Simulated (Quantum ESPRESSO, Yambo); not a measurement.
# Quasiparticle gap of InSe (GaSe-type monolayer) in Yambo, part 3 of 3

Wanted: ground state, empty states, screening and self-energy for InSe (GaSe-type monolayer).

Quantum ESPRESSO 7.5 and Yambo 5.3.0; PBE and many-body steps on it, plane waves. Known limits of the many-body steps: not at the basis limit; no spin-orbit coupling.

So far. Step 3 (Bands along the symmetry lines): The gap is 1.386 eV, −0.008 eV from the run before at this level. Step 4 (Empty states on the mesh, 6×6×1 mesh, 123 bands): On this mesh the gap is 1.392 eV.

**6. Screening and self-energy, 6×6×1 mesh, 123 bands, screening to 88.4 eV**

Now the one-shot GW correction: screening in the RPA, then the self-energy of the levels asked for.

This step: G0W0 on PBE, plane waves, norm-conserving pseudopotentials.

Contents of gw1.in:

```
HF_and_locXC
gw0
dyson
ppa
em1d
rim_cut
rim_w
RandQpts= 3000000
RandGvec= 100 RL
CUTGeo= "slab z"
RandGvecW= 9 RL
EXXRLvcs= 104 Ry
VXCRLvcs= 416 Ry
Chimod= "HARTREE"
% BndsRnXp
 1 | 123 |
%
NGsBlkXp= 6.5 Ry
% LongDrXp
 1 | 1 | 0 |
%
% GbndRnge
 1 | 123 |
%
DysSolver= "n"
ExtendOut
PPAPntXp= 27.21138 eV
% QPkrange
 2 | 2 | 44 | 47 |
 1 | 1 | 44 | 47 |
%
```

Launch:

```
> OMP_NUM_THREADS=2 mpirun -n 4 yambo -F gw1.in -J gw1 -C gw1 > gw1.log
```

The log of the run:

```text
 Yambo, version 5.3.0

 [02] CORE Variables Setup
 =========================

  [... cell, symmetries and grids as in the set-up ...]

  [02.05] Energies & Occupations
  ==============================

  [X] === General ===
  [X] Electronic Temperature                        :  0.000000  0.000000 [eV K]
  [X] Bosonic    Temperature                        :  0.000000  0.000000 [eV K]
  [X] Finite Temperature mode                       : no
  [X] El. density                                   :  0.32727E+24 [cm-3]
  [X] Fermi Level                                   :  0.099045 [eV]

  [X] === Gaps and Widths ===
  [X] Conduction Band Min                           :  1.391947 [eV]
  [X] Valence Band Max                              :  0.000000 [eV]
  [X] Filled Bands                                  :   45
  [X] Empty Bands                                   :   46  123
  [X] Direct Gap                                    :  1.457288 [eV]
  [X] Direct Gap localized at k                     :  1
  [X] Indirect Gap                                  :  1.391947 [eV]
  [X] Indirect Gap between kpts                     :  2  1
  [X] Last valence band width                       :  1.072218 [eV]
  [X] 1st conduction band width                     :  1.446375 [eV]

 [03] Transferred momenta grid and indexing
 ==========================================

 IBZ Q-points                                      :   7
 BZ  Q-points                                      :   36

 K/Q-points units:
 rlu = crystal or reduced units; cc = cartesian coordinates; iku = interal k-units

 Q [1]          [rlu]:  0.000000  0.000000  0.000000
 Q [2]          [rlu]: -0.10595E-16  0.16667       0.0000
 Q [3]          [rlu]: -0.21190E-16  0.33333       0.0000
 Q [4]          [rlu]:  0.31785E-16 -0.50000       0.0000
 Q [5]          [rlu]:  0.166667  0.166667  0.000000
 Q [6]          [rlu]:  0.166667  0.333333  0.000000
 Q [7]          [rlu]:  0.333333  0.333333  0.000000

 [04] Coloumb potential Random Integration (RIM)
 ===============================================

 Performing RIM of v_slab

  [04.01] RIM initialization
  ==========================

  * Diagonal components only detected *

  8 x (sBL volume)        :  0.029703 [a.u.]
  sBZ random points       :  3000000
  Points outside the sBZ  :  24001124
  RL volume               :  0.133662 [a.u.]
  Integrated volume       :  0.133655 [a.u.]

  [04.02] RIM integrals
  =====================

  Gamma point sphere radius             :  0.036752 [a.u.]
  Points outside the sphere             :  2398760
  [Int_sBZ(q=0) 1/q^2]*(Vol_sBZ)^(-1/3) =:  7.586785
                                 should be <:  7.795600

  Summary of Coulomb integrals for non-metallic bands |Q|[au] RIM/Bare

  Q [1] 0.100000E-4 0.973214 * Q [2] 0.156521 1.047072
  Q [5] 0.271103 1.036765 * Q [3] 0.313042 1.030425
  Q [6] 0.414116 1.019239 * Q [4] 0.469563 1.015575
  Q [7] 0.542205 1.011470
  Non-periodic chartesian directions : none
  Optical renormalization            :  35.90480 [au]
  Polarizability dimension           : length

 [05] Coloumb potential CutOffslab
 =================================

 Cut directionsZ
 Slab Cutoff:Z
 Symmetry test passed : yes

 [06] Dipoles
 ============

  [06.01] Setup: observables and procedures
  =========================================

  [WARNING] [x,Vnl] slows the Dipoles computation. To neglect it rename the ns.kb_pp file

 [07] Dynamic Dielectric Matrix (PPA)
 ====================================

 [WR./gw1//ndb.pp]---------------------------------------------------------------
  Brillouin Zone Q/K grids (IBZ/BZ)                :    7   36    7   36
  RL vectors                                       :   38697 [WF]
  Coulomb cutoff potential                         : slab z
  Electronic Temperature                           :  0.000000 [K]
  Bosonic    Temperature                           :  0.000000 [K]
  PPA    diel. fun.  energies                      : Perdew, Burke & Ernzerhof(X)+Perdew, Burke & Ernzerhof(C)
  wavefunctions                                    : Perdew, Burke & Ernzerhof(X)+Perdew, Burke & Ernzerhof(C)
  Global Gauge                                     : length
  X matrix size                                    :   407
  X band range                                     :    1  123
  X e/h energy range                               : -1.000000 -1.000000 [eV]
  X Time ordering                                  : R
  X Hxc Kernel                                     : HARTREE
  X Drude frequency                                :  0.000000  0.000000
  X poles                                          :  100.0000 [o/o]
  RL vectors in the sum                            :   38697
  [r,Vnl] included                                 : yes
  Field direction                                  :  0.707107E-5  0.707107E-5   0.00000
  BZ energy Double Grid                            : no
  BZ energy DbGd points                            : 0
  BZ Q point size factor                           : -1.000000
  X Optical Averaged directions                    : none

 [08] Local Exchange-Correlation + Non-Local Fock
 ================================================

 [VXC] Plane waves :  265847
 [EXS] Plane waves :   33345

 QP @ state[ 1 ] K range:  1  2
 QP @ state[ 1 ] b range:   44   47

 [xc] Functional : Perdew, Burke & Ernzerhof(X)+Perdew, Burke & Ernzerhof(C)
 [xc] LIBXC used to calculate xc functional
  PP Number of Atomic Species                      :  2
  NLCC RL compoments                               :  265847
  PP Number of Atomic Species                      :  2
  NLCC RL compoments                               :  265847

 [xc] E_xc :  -83.40820 [Ha]
      E_xc :  -166.8164 [Ry]

  Local XC kind (lXC) : Perdew, Burke & Ernzerhof(X)+Perdew, Burke & Ernzerhof(C)
  Non-Local XC kind (nlXC) : Hartree-Fock

  Corrections @ K [1] :  [eV]
 <44|nlXC|44> = -16.75753  0.18128E-17 <44|lXC|44> = -14.50830  0.37763E-15
 <45|nlXC|45> = -14.45576  0.10244E-16 <45|lXC|45> = -12.50034  0.000000
 <46|nlXC|46> = -9.127107  0.92389E-18 <46|lXC|46> = -12.19306  0.000000
 <47|nlXC|47> = -7.316414 -0.30739E-17 <47|lXC|47> = -11.04275  0.000000

  Corrections @ K [2] :  [eV]
 <44|nlXC|44> = -16.58252 -0.11020E-16 <44|lXC|44> = -14.22596  0.18882E-15
 <45|nlXC|45> = -14.69880  0.90979E-18 <45|lXC|45> = -12.75099 -0.35403E-16
 <46|nlXC|46> = -9.750457 -0.15293E-17 <46|lXC|46> = -13.22549  0.000000
 <47|nlXC|47> = -6.725367  0.11165E-17 <47|lXC|47> = -10.66267  0.000000

 [09] Dyson equation: Newton solver
 ==================================

  [09.01] RIM-W interpolation
  ===========================

  [WARNING] RIM-W works only for 2D semiconductors with slab cutoff
  Found compatible q grid: 2D
  q_min[ 1 ]:  0.16667      0.96930E-12   0.0000     [rlu]
   0.166667  0.083333  0.000000 [iku]
  q_min[ 2 ]:  0.10595E-16  0.16667       0.0000     [rlu]
   0.94150E-11  0.16667       0.0000     [iku]
  G-vectors :   9
  G-vectors loaded:   63
  Number of interpolated frequencies:  2

  Evaluating coefficients q = 0
  Evaluating coefficients q = 0

  [09.02] RIM-W integrals
  =======================

  8 x (sBL volume)        :  0.029703 [a.u.]
  sBZ random points       :  3000000
  Points outside the sBZ  :  24001124
  RL volume               :  0.133662 [a.u.]
  Integrated volume       :  0.133655 [a.u.]

  [09.03] RIM integrals
  =====================

  Comparison between head Wc = W - v averages: < Wc > [au] RIM-W/RIM

   < -Wc [Q = 1] > 0.274951E-1 0.324913E-4 * < -Wc [Q = 2] > 0.004405 0.004246
   < -Wc [Q = 3] > 0.828268E-3 0.814194E-3 * < -Wc [Q = 4] > 0.289120E-3 0.286246E-3
   < -Wc [Q = 5] > 0.001195 0.001172 * < -Wc [Q = 6] > 0.408675E-3 0.405116E-3
   < -Wc [Q = 7] > 0.199904E-3 0.198987E-3

  Comparison between head Wc = W - v averages: < Wc > [au] RIM-W/RIM

   < -Wc [G = 1,G`=0] > 0.274951E-1 0.324913E-4 * < -Wc [G = 2,G`=0] >-0.001768 0.000000
   < -Wc [G = 3,G`=0] >-0.001768 0.000000 * < -Wc [G = 4,G`=0] >-0.798130E-4  0.00000
   < -Wc [G = 5,G`=0] >-0.798130E-4  0.00000 * < -Wc [G = 6,G`=0] > 0.180376E-3  0.00000
   < -Wc [G = 7,G`=0] > 0.180376E-3  0.00000 * < -Wc [G = 8,G`=0] >-0.138794E-4  0.00000
   < -Wc [G = 9,G`=0] >-0.138794E-4  0.00000

 [10] G0W0 (W PPA)
 =================

 [  GW  ] Bands range     :    1  123
 [GW/PPA] G damping       :  0.100000 [eV]

 QP @ state[ 1 ] K range:  1  2
 QP @ state[ 1 ] b range:   44   47

  Sc/G bands                                       :    1  123
  Sc/G damping                                     :  0.100000 ev
  Sc bands terminator                              : no
  Sx RL components                                 :   33345

  QP @ state[ 1 ] K range                          :  1  2
  QP @ state[ 1 ] b range                          :   44   47
  GF energies kind                                 : Perdew, Burke & Ernzerhof(X)+Perdew, Burke & Ernzerhof(C)
  GF WF`s kind                                     : Perdew, Burke & Ernzerhof(X)+Perdew, Burke & Ernzerhof(C)
  Xs energies kind                                 : Perdew, Burke & Ernzerhof(X)+Perdew, Burke & Ernzerhof(C)
  Xs WF`s kind                                     : Perdew, Burke & Ernzerhof(X)+Perdew, Burke & Ernzerhof(C)

 [14] Game Over & Game summary
```

This step gave:

- G0W0 gap on the points computed: 2.729 eV
- starting gap on the mesh: 1.392 eV
- k of the valence top: 0, 0.1667, 0
- k of the conduction bottom: 0, 0, 0
- least direct G0W0 gap on the computed points: 2.816 eV
- Z at the valence top: 0.7725
- Z at the conduction bottom: 0.7875

The gap on the mesh goes from 1.39 eV to 2.73 eV, a correction of +1.34 eV.

Limits: finite bands, cutoff and mesh; no spin-orbit coupling. v1 is the top filled band, c1 the lowest empty one. The levels before and after the correction (eV, zero at the valence-band top of each column):

```
           conduction bottom  valence top
Kohn-Sham               1.39         0.00
     G0W0               2.73         0.00
```

```
                    level  energy (eV)
Kohn-Sham            Γ v2       -0.524
Kohn-Sham            Γ v1       -0.065
Kohn-Sham            Γ c1        1.392
Kohn-Sham            Γ c2        2.607
Kohn-Sham  (0 0.167 0) v2       -0.782
Kohn-Sham  (0 0.167 0) v1        0.000
Kohn-Sham  (0 0.167 0) c1        2.303
Kohn-Sham  (0 0.167 0) c2        3.313
     G0W0            Γ v2       -0.371
     G0W0            Γ v1       -0.087
     G0W0            Γ c1        2.729
     G0W0            Γ c2        3.889
     G0W0  (0 0.167 0) v2       -0.675
     G0W0  (0 0.167 0) v1        0.000
     G0W0  (0 0.167 0) c1        3.846
     G0W0  (0 0.167 0) c2        4.609
```

**7. Where the time went**

Times are wall times on the hardware named with each run, good to a factor of about two.

```
                          step     time  memory (GiB)
                  ground state  1.8 min           2.9
bands along the symmetry lines     47 s           2.5
      empty states on the mesh     59 s           2.1
```

**8. Summary of results**

| Quantity | Value |
| --- | --- |
| PBE gap | 1.39 eV, indirect |
| G0W0 gap on the mesh | 2.73 eV |
| GW settings | 6×6×1 mesh, 123 bands, screening to 88.4 eV, Godby-Needs plasmon pole |
| known limits | not at the basis limit; no spin-orbit coupling |

**Reading.** G0W0 moves the gap on the mesh from 1.39 eV to 2.73 eV (+1.34 eV), with Z of 0.77 and 0.79 at the edges. Only 2 of the mesh's irreducible points were corrected, so a valley elsewhere could overtake. The dearest step here is «screening and self-energy». Against experiment, by G0W0@PBE: the direct gap of 2.82 eV lies −0.02 eV from the measured 2.84 ± 0.05 eV (exciton, 300 K, 2019). An exciton line or allowed optical edge lies below the quasiparticle gap by the binding energy; a forbidden edge can push the onset above it. The computed sheet is free-standing; a substrate or cover screens it further and lowers both gap and binding, while the exciton line moves little. The calculation has static nuclei and no excitons; a measured gap holds zero-point and thermal motion, which mostly lowers it. Bands and cutoff are finite, so the gap is not at the basis limit. The miss can reach some tenths of an eV and take either sign; the mesh is an error of its own. In the G0W0 run levels were corrected at 2 k points alone, so a gap called «on the mesh» is the least over those, and an edge elsewhere would be missed. The many-body steps are scalar-relativistic: spin-orbit coupling is not in them.

[Paths, hosts, dates, memory and timing lines, banners, echoed tables and standing remarks are left out of the program output.]

[Logs are printed without paths, hosts, clocks, repeated set-up lines and the standing remarks that a program may print on its own settings, such as how far it seeks lower states.]

[Runs of the session that timed out or met a known fault of the program may be left out.]

[Hosts, paths, dates, database ids (printed as entryN), source tags and the programs' standing remarks are cut or masked in the printed files.]
